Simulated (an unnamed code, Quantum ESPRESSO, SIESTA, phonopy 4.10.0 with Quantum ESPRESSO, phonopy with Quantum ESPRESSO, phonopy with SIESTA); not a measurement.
## Be2Ge (Fm-3m): modes at Γ in several programs

Wanted: relaxed cell and Γ modes of Be2Ge (Fm-3m), from more than one program.

Main program and level: Quantum ESPRESSO 7.5; DFT LDA, scalar-relativistic, plane waves, JTH PAW pseudopotentials (first level).

The structure was built from a prototype and need not be the compound's stable phase.

## Step 1: Set-up

The structure is cubic, space group Fm-3m (No. 225). The conventional cell has a = 5.432 Å, b = 5.432 Å, c = 5.432 Å, α = 90.00°, β = 90.00°, γ = 90.00°. Ge has 8 Be at 2.35 Å nearest. Be has 4 Ge at 2.35 Å nearest. Farther neighbours are not listed.

## Step 2: A first look

A cheap run with smearing and empty bands tells whether the crystal has a gap, which sets the smearing width and the k meshes later on.

This step: DFT LDA, scalar-relativistic, plane waves, PAW; PAW set soft_1 (unnamed code).

Contents of input.yaml:

```yaml
crystal:
  lattice:
    - [0.0, 2.71586, 2.71586]
    - [2.71586, 0.0, 2.71586]
    - [2.71586, 2.71586, 0.0]
  atoms:
    - { symbol: Ge, position: [0.0, 0.0, 0.0] }
    - { symbol: Be, position: [0.25, 0.25, 0.25] }
    - { symbol: Be, position: [0.75, 0.75, 0.75] }
kpoints:
  mp_grid: { grid: [6, 6, 6] }
hamiltonian:
  xc: lda
  pseudopotentials: { kind: paw, paw: { folder: soft_1 }, xc_functional: pbe }
scf:
  occupations: { method: gaussian, width: 0.1 }
output:
  forces: true
  stress: true
  eigenvalues: true
```

The run is started by

```
> dft run input.yaml --threads 4 --pin off --max-ram 9216MiB --backend cpu --events-out ev --progress --plain --runs-dir out
```

Numbers of over 12 decimals in the logs are rounded to 6 here.

The program printed:

```text
Engine: dft, aarch64-unknown-linux-gnu
Pseudopotentials: kind: paw
Pseudopotential: Ge, paw, valence charge 14, recommended cutoff 420 eV (normal), soft_1/Ge.paw
Pseudopotential: Be, paw, valence charge 2, recommended cutoff 420 eV (normal), soft_1/Be.paw
Functional definition: SPW92
  exchange = slater_x
  correlation = pw_c
Crystal: 3 atoms, lattice volume = 40.064 Å³
Basis set: ecut = 420 eV, 749 PW (Γ)
Bands: 13, of which v1, the nominal top of the filled ones, is band 9 counted from 1 (8 counted from 0)
Symmetry: 48 space group operations
Space group: Fm-3m (ITA 225), of the structure as read, at distance tolerance 3.4e-5 Å
k-points: 16 of 216
Non-local potential: Ge, projectors of the file, l = 0: 2, l = 1: 2, l = 2: 3, l = 3: 1
Non-local potential: Be, projectors of the file, l = 0: 2, l = 1: 2, l = 2: 1
PAW form: soft (Blöchl's): semilocal exchange-correlation on the pseudo side does not see the compensation charge
[...]
E_core_change = 1.968901  (= ΣΔE_core)
  E_smearing   = -0.001733  (= −TS)
  E_closure    = -0.000000  (closes the sum)
  Σ components = -4391.456132   (vs F -4391.456132, Δ=0.00e0)
--- Forces (eV/Å), atoms counted from 1 ---
  atom   1  Ge     0.00000000     0.00000000    -0.00000000
  atom   2  Be     0.00000000    -0.00000000    -0.00000000
  atom   3  Be    -0.00000000    -0.00000000     0.00000000
  max |Σ_I F_I| component: 2.78e-17 eV/Å
--- Stress (GPa, compression-positive) ---
       -7.747163      -0.000000       0.000000
        0.000000      -7.747163       0.000000
        0.000000      -0.000000      -7.747163
  P = ⅓ Tr σ = -7.7472 GPa (-77.472 kbar)
--- Band table (eV; the first three rows and the last of 16) ---
  k-point 0: bands = [... 5 lower, -4.0918, 8.8720, 8.8721, 8.8721, 9.0971, 9.0971, 9.0971, 12.3229]
  k-point 1: bands = [... 5 lower, -3.7602, 5.6417, 7.7344, 7.7344, 10.2448, 10.2448, 10.3154, 13.6466]
  k-point 2: bands = [... 5 lower, -2.8382, 2.6096, 6.9975, 6.9975, 10.1995, 10.1995, 10.3192, 13.8788]
  k-point 15: bands = [... 5 lower, -1.1405, 2.3044, 3.4282, 3.5892, 10.1052, 10.6599, 13.4725, 15.0851]
[key lines of the parts left out:]
SCF converged after 7 iterations
Free energy (F): -4391.456132 eV
Fermi energy:    8.393780 eV
```

Elapsed: 0.41 s, on 4 threads of Arm Neoverse V1, shared host; peak memory 0.29 GiB; 1 s of CPU time.

Numbers from this step:

| Quantity | Value |
| --- | --- |
| pressure | -7.747 GPa |
| volume per atom | 13.35 Å³ |
| gap on the k-mesh | 0 eV |

No gap opens on this mesh, so smearing is kept; the start stands at -7.7 GPa.

## Step 3: Relaxing the cell, Quantum ESPRESSO LDA

A level has its own equilibrium cell, which is sought here; levels that aren't relaxed below take the first one's cell. Plane waves with JTH PAW potentials: the basis doesn't move with the atoms and converges with the cutoff.

This step: DFT LDA, scalar-relativistic, plane waves, JTH PAW pseudopotentials (Quantum ESPRESSO 7.5).

Contents of relax.py:

```python
import os
import numpy as np
from ase.io import read, write
from ase.calculators.espresso import Espresso, EspressoProfile
from ase.constraints import FixSymmetry
from ase.optimize import BFGS
from ase.filters import FrechetCellFilter

def calculator(label):
    return Espresso(profile=EspressoProfile(command='mpirun -n 4 pw.x -nk 4', pseudo_dir=os.path.abspath('pseudo')), directory=label,
                    pseudopotentials={'Ge': 'Ge.upf', 'Be': 'Be.upf'}, kpts=(14, 14, 14),
                    input_data=dict(ecutwfc=68.0, ecutrho=340.0, occupations='smearing', smearing='fd', degauss=0.00735, conv_thr=1e-10,
                                    mixing_beta=0.7, electron_maxstep=200, tprnfor=True, tstress=True, disk_io='none'))

atoms = read('POSCAR')
atoms.set_constraint(FixSymmetry(atoms, symprec=1e-3))
atoms.calc = calculator('relax')
opt = BFGS(FrechetCellFilter(atoms), trajectory='relax.traj')
if not opt.run(fmax=0.002, steps=80):
    raise RuntimeError('relaxation not converged')
print('cell', atoms.cell.cellpar().round(4), 'volume per atom', round(atoms.get_volume() / len(atoms), 4))
```

Contents of POSCAR:

```
Ge Be
 1.0000000000000000
     0.0000000000000000    2.7158600000000002    2.7158600000000002
     2.7158600000000002    0.0000000000000000    2.7158600000000002
     2.7158600000000002    2.7158600000000002    0.0000000000000000
 Ge  Be 
   1   2
Direct
  0.0000000000000000  0.0000000000000000 -0.0000000000000000
  0.2500000000000000  0.2500000000000000  0.2500000000000000
  0.7500000000000001  0.7500000000000001  0.7500000000000001
```

The run is started by

```
> python relax.py
```

The program printed:

```text
[clock times left out]
Step          Energy          fmax
BFGS:    0    -5008.749886        0.631413
BFGS:    1    -5008.765950        0.570064
BFGS:    2    -5008.831502        0.039156
BFGS:    3    -5008.832092        0.004056
BFGS:    4    -5008.832069        0.001157
cell [ 3.7298  3.7298  3.7298 60.     60.     60.    ] volume per atom 12.2301
```

Hardware: 4 MPI ranks.

The steps of the relaxation:

| step | energy less that of the first step (eV) | volume (Å³) |
| --- | --- | --- |
| 1 | 0.0000 | 40.06 |
| 2 | -0.0161 | 39.70 |
| 3 | -0.0816 | 36.51 |
| 4 | -0.0822 | 36.71 |
| 5 | -0.0822 | 36.69 |

| conventional cell, symmetrised | before | after | change |
| --- | --- | --- | --- |
| a (Å) | 5.432 | 5.275 | -2.9 % |
| b (Å) | 5.432 | 5.275 | -2.9 % |
| c (Å) | 5.432 | 5.275 | -2.9 % |
| volume (Å³/atom) | 13.35 | 12.23 | -8.4 % |

Final coordinates:

```cif
data_structure
_symmetry_space_group_name_H-M 'P 1'
_symmetry_Int_Tables_number 1
_cell_length_a 3.7298
_cell_length_b 3.7298
_cell_length_c 3.7298
_cell_angle_alpha 60.000
_cell_angle_beta 60.000
_cell_angle_gamma 60.000
_cell_volume 36.69
loop_
_atom_site_label
_atom_site_type_symbol
_atom_site_fract_x
_atom_site_fract_y
_atom_site_fract_z
_atom_site_occupancy
Ge1 Ge 0.00000 0.00000 0.00000 1
Be2 Be 0.25000 0.25000 0.25000 1
Be3 Be 0.75000 0.75000 0.75000 1
```

Worked out from the results:

- volume per atom: 12.23 Å³

The cutoff is raised for this step, since the stress converges more slowly than the forces and a low one would shrink the cell.

## Step 4: Forces on displaced atoms, Quantum ESPRESSO LDA (own cell)

At the zone centre all cells move alike, so single atoms of the unit cell are moved, by 0.02 Å along the few directions that symmetry leaves unlike.

Contents of forces.py:

```python
import os
import numpy as np
from ase.io import read, write
from ase.calculators.espresso import Espresso, EspressoProfile
from glob import glob

def calculator(label):
    return Espresso(profile=EspressoProfile(command='mpirun -n 4 pw.x -nk 4', pseudo_dir=os.path.abspath('pseudo')), directory=label,
                    pseudopotentials={'Ge': 'Ge.upf', 'Be': 'Be.upf'}, kpts=(14, 14, 14),
                    input_data=dict(ecutwfc=50.0, ecutrho=250.0, occupations='smearing', smearing='fd', degauss=0.00735, conv_thr=1e-10,
                                    mixing_beta=0.7, electron_maxstep=200, tprnfor=True, tstress=False, disk_io='none'))

forces = []
for name in sorted(glob('POSCAR-*')):
    atoms = read(name, format='vasp')
    atoms.calc = calculator(name.replace('POSCAR', 'disp'))
    forces.append(atoms.get_forces())
    print(name, 'energy', round(atoms.get_potential_energy(), 6), 'eV  largest force', round(float(abs(forces[-1]).max()), 5), 'eV/A', flush=True)
np.save('forces.npy', np.array(forces))
```

Contents of POSCAR:

```
Ge Be
 1.0000000000000000
     0.0000000000000000    2.6373898000000002    2.6373898000000007
     2.6373898000000002    0.0000000000000000    2.6373898000000002
     2.6373898000000002    2.6373898000000002    0.0000000000000000
 Ge  Be 
   1   2
Direct
  0.0000000000000000  0.0000000000000000  0.0000000000000000
  0.2500000000000000  0.2499999999999999  0.2500000000000001
  0.7500000000000000  0.7500000000000001  0.7499999999999999
```

Contents of displace.py:

```python
import phonopy
from phonopy.interface.calculator import read_crystal_structure, write_supercells_with_displacements

cell, info = read_crystal_structure('POSCAR', interface_mode='vasp')
ph = phonopy.Phonopy(cell, supercell_matrix=[1, 1, 1], primitive_matrix='P')
ph.generate_displacements(distance=0.02)
write_supercells_with_displacements('vasp', ph.supercell, ph.supercells_with_displacements)
ph.save('phonopy_disp.yaml')
print(len(ph.supercells_with_displacements), 'displaced supercells of', len(ph.supercell), 'atoms')
```

The run is started by

```
> python displace.py
> python forces.py
```

The program printed:

```text
POSCAR-001 energy -5008.803171 eV  largest force 0.12038 eV/A
POSCAR-002 energy -5008.80396 eV  largest force 0.06461 eV/A
```

The largest force components lie between 0.065 and 0.12 eV/Å. The forces are taken at 50 Ry, well under the cutoff of the relaxation, so they carry a larger basis error.

## Step 5: Force constants by phonopy, Quantum ESPRESSO LDA (own cell)

Forces over shifts give the constants, symmetry fills in the rest, and the drift of the forces is removed so that the acoustic modes vanish at Γ.

Contents of phonons.py:

```python
import numpy as np
import phonopy

ph = phonopy.load('phonopy_disp.yaml', produce_fc=False, is_nac=False)
f = np.load('forces.npy')
ph.forces = f - f.mean(axis=1, keepdims=True)
ph.produce_force_constants()
ph.symmetrize_force_constants()
ph.run_qpoints([[0, 0, 0]])
print('THz', np.round(ph.qpoints.frequencies[0], 3))
ph.set_irreps([0, 0, 0], degeneracy_tolerance=0.05)
ph.show_irreps()
```

The run is started by

```
> python phonons.py
```

The program printed:

```text
THz [ 0.     0.     0.    11.505 11.505 11.505 12.002 12.002 12.002]

-------------------------------
  Irreducible representations
-------------------------------
q-point: [0. 0. 0.]
Point group: m-3m
Point group at q-point: m-3m

Original rotation matrices:

     1         2         3         4         5         6
 --------  --------  --------  --------  --------  --------
  1  0  0  -1  0  0   1  1  1  -1 -1 -1   0  1  0   0 -1  0
  0  1  0   0 -1  0   0  0 -1   0  0  1   1  0  0  -1  0  0
  0  0  1   0  0 -1  -1  0  0   1  0  0  -1 -1 -1   1  1  1

     7         8         9        10        11        12
 --------  --------  --------  --------  --------  --------
  0  0 -1   0  0  1  -1 -1 -1   1  1  1   0 -1  0   0  1  0
  1  1  1  -1 -1 -1   0  0  1   0  0 -1  -1  0  0   1  0  0
  0 -1  0   0  1  0   0  1  0   0 -1  0   0  0 -1   0  0  1

    13        14        15        16        17        18
 --------  --------  --------  --------  --------  --------
  0  0  1   0  0 -1  -1  0  0   1  0  0   0  0  1   0  0 -1
 -1 -1 -1   1  1  1   0 -1  0   0  1  0   1  0  0  -1  0  0
  1  0  0  -1  0  0   1  1  1  -1 -1 -1   0  1  0   0 -1  0

    19        20        21        22        23        24
 --------  --------  --------  --------  --------  --------
 -1  0  0   1  0  0  -1 -1 -1   1  1  1   0 -1  0   0  1  0
  1  1  1  -1 -1 -1   0  1  0   0 -1  0   0  0 -1   0  0  1
  0  0 -1   0  0  1   1  0  0  -1  0  0   1  1  1  -1 -1 -1

    25        26        27        28        29        30
 --------  --------  --------  --------  --------  --------
  0  1  0   0 -1  0   0  0 -1   0  0  1   1  0  0  -1  0  0
 -1 -1 -1   1  1  1   0 -1  0   0  1  0   0  0  1   0  0 -1
  0  0  1   0  0 -1  -1  0  0   1  0  0  -1 -1 -1   1  1  1

    31        32        33        34        35        36
 --------  --------  --------  --------  --------  --------
  1  1  1  -1 -1 -1   0  1  0   0 -1  0   0  0 -1   0  0  1
[...]
37        38        39        40        41        42
 --------  --------  --------  --------  --------  --------
[...]
43        44        45        46        47        48
 --------  --------  --------  --------  --------  --------
[...]
Transformation matrix:

 0.000  0.500  0.500
 0.500  0.000  0.500
 0.500  0.500  0.000

Rotation matrices after transformation matrix:

     E         i        C4        S4       C4^2       sgh
 --------  --------  --------  --------  --------  --------
[...]
C4        S4       C4^2       sgh       C2        sgd
 --------  --------  --------  --------  --------  --------
[...]
C4^2       sgh       C2        sgd       C3        S6
 --------  --------  --------  --------  --------  --------
[...]
C2        sgd       C3        S6        C4        S4
 --------  --------  --------  --------  --------  --------
[...]
C3        S6        C2        sgd       C3        S6
 --------  --------  --------  --------  --------  --------
[...]
C4        S4        C3        S6        C4        S4
 --------  --------  --------  --------  --------  --------
[...]
0  1  0   0 -1  0   0  0  1   0  0 -1   0  0  1   0  0 -1
  1  0  0  -1  0  0   1  0  0  -1  0  0   0 -1  0   0  1  0

    C3        S6        C2        sgd       C3        S6
 --------  --------  --------  --------  --------  --------
  0 -1  0   0  1  0  -1  0  0   1  0  0   0 -1  0   0  1  0
  0  0  1   0  0 -1   0  0  1   0  0 -1   0  0 -1   0  0  1
 -1  0  0   1  0  0   0  1  0   0 -1  0   1  0  0  -1  0  0

    C2        sgd       C3        S6        C4        S4
 --------  --------  --------  --------  --------  --------
 -1  0  0   1  0  0   0  1  0   0 -1  0   1  0  0  -1  0  0
  0  0 -1   0  0  1   0  0 -1   0  0  1   0  0 -1   0  0  1
  0 -1  0   0  1  0  -1  0  0   1  0  0   0  1  0   0 -1  0

Character table:

  1 (  -0.000): T1u
    ( 3,   0.0) ( 3, 180.0) ( 1,   0.0) ( 1, 180.0) ( 1, 180.0) ( 1,   0.0)
    ( 1,   0.0) ( 1, 180.0) ( 1, 180.0) ( 1,   0.0) ( 1, 180.0) ( 1,   0.0)
    ( 1, 180.0) ( 1,   0.0) ( 1, 180.0) ( 1,   0.0) ( 0,   0.0) ( 0,   0.0)
    ( 1, 180.0) ( 1,   0.0) ( 0,   0.0) ( 0,   0.0) ( 1,   0.0) ( 1, 180.0)
    ( 0,   0.0) ( 0,   0.0) ( 1, 180.0) ( 1,   0.0) ( 0,   0.0) ( 0,   0.0)
    ( 1,   0.0) ( 1, 180.0) ( 0,   0.0) ( 0,   0.0) ( 1,   0.0) ( 1, 180.0)
    ( 0,   0.0) ( 0,   0.0) ( 1, 180.0) ( 1,   0.0) ( 0,   0.0) ( 0,   0.0)
    ( 1, 180.0) ( 1,   0.0) ( 0,   0.0) ( 0,   0.0) ( 1,   0.0) ( 1, 180.0)

  4 (  11.505): T2g
    ( 3,   0.0) ( 3,   0.0) ( 1, 180.0) ( 1, 180.0) ( 1, 180.0) ( 1, 180.0)
    ( 1, 180.0) ( 1, 180.0) ( 1, 180.0) ( 1, 180.0) ( 1,   0.0) ( 1,   0.0)
    ( 1, 180.0) ( 1, 180.0) ( 1,   0.0) ( 1,   0.0) ( 0,   0.0) ( 0,   0.0)
    ( 1,   0.0) ( 1,   0.0) ( 0,   0.0) ( 0,   0.0) ( 1, 180.0) ( 1, 180.0)
    ( 0,   0.0) ( 0,   0.0) ( 1,   0.0) ( 1,   0.0) ( 0,   0.0) ( 0,   0.0)
    ( 1, 180.0) ( 1, 180.0) ( 0,   0.0) ( 0,   0.0) ( 1, 180.0) ( 1, 180.0)
    ( 0,   0.0) ( 0,   0.0) ( 1,   0.0) ( 1,   0.0) ( 0,   0.0) ( 0,   0.0)
    ( 1,   0.0) ( 1,   0.0) ( 0,   0.0) ( 0,   0.0) ( 1, 180.0) ( 1, 180.0)

  7 (  12.002): T1u
    ( 3,   0.0) ( 3, 180.0) ( 1,   0.0) ( 1, 180.0) ( 1, 180.0) ( 1,   0.0)
    ( 1,   0.0) ( 1, 180.0) ( 1, 180.0) ( 1,   0.0) ( 1, 180.0) ( 1,   0.0)
    ( 1, 180.0) ( 1,   0.0) ( 1, 180.0) ( 1,   0.0) ( 0,   0.0) ( 0,   0.0)
    ( 1, 180.0) ( 1,   0.0) ( 0,   0.0) ( 0,   0.0) ( 1,   0.0) ( 1, 180.0)
    ( 0,   0.0) ( 0,   0.0) ( 1, 180.0) ( 1,   0.0) ( 0,   0.0) ( 0,   0.0)
    ( 1,   0.0) ( 1, 180.0) ( 0,   0.0) ( 0,   0.0) ( 1,   0.0) ( 1, 180.0)
    ( 0,   0.0) ( 0,   0.0) ( 1, 180.0) ( 1,   0.0) ( 0,   0.0) ( 0,   0.0)
    ( 1, 180.0) ( 1,   0.0) ( 0,   0.0) ( 0,   0.0) ( 1,   0.0) ( 1, 180.0)
```

Numbers from this step:

```yaml
highest_optical_zone_centre_mode_no_lo_to_term: 400.4 cm⁻¹
lowest_optical_zone_centre_mode: 383.8 cm⁻¹
```

No LO-TO term; unit eigenvectors of the mass-weighted matrix. The modes at Γ (shares of kinetic energy by element, %):

| mode | frequency (cm⁻¹) | symmetry | Ge % | Be % |
| --- | --- | --- | --- | --- |
| 1 | 0.0 | T1u | 80 | 20 |
| 2 | 0.0 | T1u | 80 | 20 |
| 3 | 0.0 | T1u | 80 | 20 |
| 4 | 383.8 | T2g | 0 | 100 |
| 5 | 383.8 | T2g | 0 | 100 |
| 6 | 383.8 | T2g | 0 | 100 |
| 7 | 400.4 | T1u | 20 | 80 |
| 8 | 400.4 | T1u | 20 | 80 |
| 9 | 400.4 | T1u | 20 | 80 |

Displacements in mode 6 (383.8 cm⁻¹), the largest set to 1:
```
Ge1  0.00  0.00  0.00
Be2  0.00  0.00 -1.00
Be3  0.00  0.00  1.00
```

Displacements in mode 8 (400.4 cm⁻¹), the largest set to 1:
```
Ge1  0.00 -0.25  0.15
Be2  0.00  1.00 -0.59
Be3  0.00  1.00 -0.59
```

The lowest optical mode at Γ lies at 384 cm⁻¹.

## Step 6: Relaxing the cell, SIESTA LDA SZP

A level has its own equilibrium cell, which is sought here; levels that aren't relaxed below take the first one's cell. Strictly confined atomic orbitals (SZP) keep the basis small; forces then carry an error of the basis and a ripple from the real-space grid.

This step: DFT LDA, numerical atomic orbitals (SZP), PseudoDojo norm-conserving pseudopotentials converted to PSML (SIESTA 5.4.2).

Contents of relax.py:

```python
import os
import numpy as np
from ase.io import read, write
from ase.units import Rydberg
from ase.calculators.siesta import Siesta
from ase.calculators.siesta.parameters import Species
from ase.constraints import FixSymmetry
from ase.optimize import BFGS
from ase.filters import FrechetCellFilter

def calculator(label):
    return Siesta(label='siesta', directory=label, command='mpirun -n 4 siesta < PREFIX.fdf > PREFIX.out', xc='PW92', basis_set='SZP',
                  energy_shift=0.02 * Rydberg, mesh_cutoff=800 * Rydberg, spin='non-polarized', pseudo_path=os.path.abspath('pseudo'), symlink_pseudos=True,
                  species=[Species(symbol=e, basis_set='SZP', pseudopotential=e + '.psml') for e in ['Ge', 'Be']],
                  fdf_arguments={'kgrid.MonkhorstPack': ['14 0 0 0.0', '0 14 0 0.0', '0 0 14 0.0'], 'SCF.DM.Tolerance': 1e-6, 'MaxSCFIterations': 200, 'SCF.MustConverge': True,
                                 'ElectronicTemperature': '0.1 eV', 'SCF.Mixer.Weight': 0.2, 'SCF.Mixer.History': 8, 'Diag.ParallelOverK': True, 'PAO.Polarization.NonPerturbative': True,
                                 'Grid.CellSampling': ['0.5 0.5 0.0', '0.5 0.0 0.5', '0.0 0.5 0.5']})

atoms = read('POSCAR')
atoms.set_constraint(FixSymmetry(atoms, symprec=1e-3))
atoms.calc = calculator('relax')
opt = BFGS(FrechetCellFilter(atoms), trajectory='relax.traj')
if not opt.run(fmax=0.002, steps=80):
    raise RuntimeError('relaxation not converged')
print('cell', atoms.cell.cellpar().round(4), 'volume per atom', round(atoms.get_volume() / len(atoms), 4))
```

POSCAR is that of step 4.

The run is started by

```
> python relax.py
```

The program printed:

```text
[clock times left out]
Step          Energy          fmax
BFGS:    0    -3175.843959        0.133750
BFGS:    1    -3175.844686        0.119317
BFGS:    2    -3175.847525        0.001394
cell [ 3.7079  3.7079  3.7079 60.     60.     60.    ] volume per atom 12.0155
```

The steps of the relaxation:

| step | energy less that of the first step (eV) | largest force (eV/Å) | volume (Å³) |
| --- | --- | --- | --- |
| 1 | 0.0000 | 0.0003 | 36.69 |
| 2 | -0.0007 | 0.0003 | 36.62 |
| 3 | -0.0036 | 0.0001 | 36.05 |

| conventional cell, symmetrised | before | after | change |
| --- | --- | --- | --- |
| a (Å) | 5.275 | 5.244 | -0.6 % |
| b (Å) | 5.275 | 5.244 | -0.6 % |
| c (Å) | 5.275 | 5.244 | -0.6 % |
| volume (Å³/atom) | 12.23 | 12.02 | -1.8 % |

Final coordinates:

```xyz
3
Lattice="0.0000 2.6219 2.6219 2.6219 0.0000 2.6219 2.6219 2.6219 0.0000" Properties=species:S:1:pos:R:3 pbc="T T T"
Ge    0.0000    0.0000    0.0000
Be    1.3109    1.3109    1.3109
Be    3.9328    3.9328    3.9328
```

Numbers from this step:

* volume per atom: 12.02 Å³

Its volume is 1.8 % below that of the first level.

[end of part 1 of 2]

[Host names and launcher messages were left out of these logs when they were recorded.]

[Logs are printed without paths, hosts, clocks, repeated set-up lines and the standing remarks that a program may print on its own settings, such as how far it seeks lower states.]

[Hosts, paths, dates, database ids (printed as entryN), source tags and the programs' standing remarks are cut or masked in the printed files.]
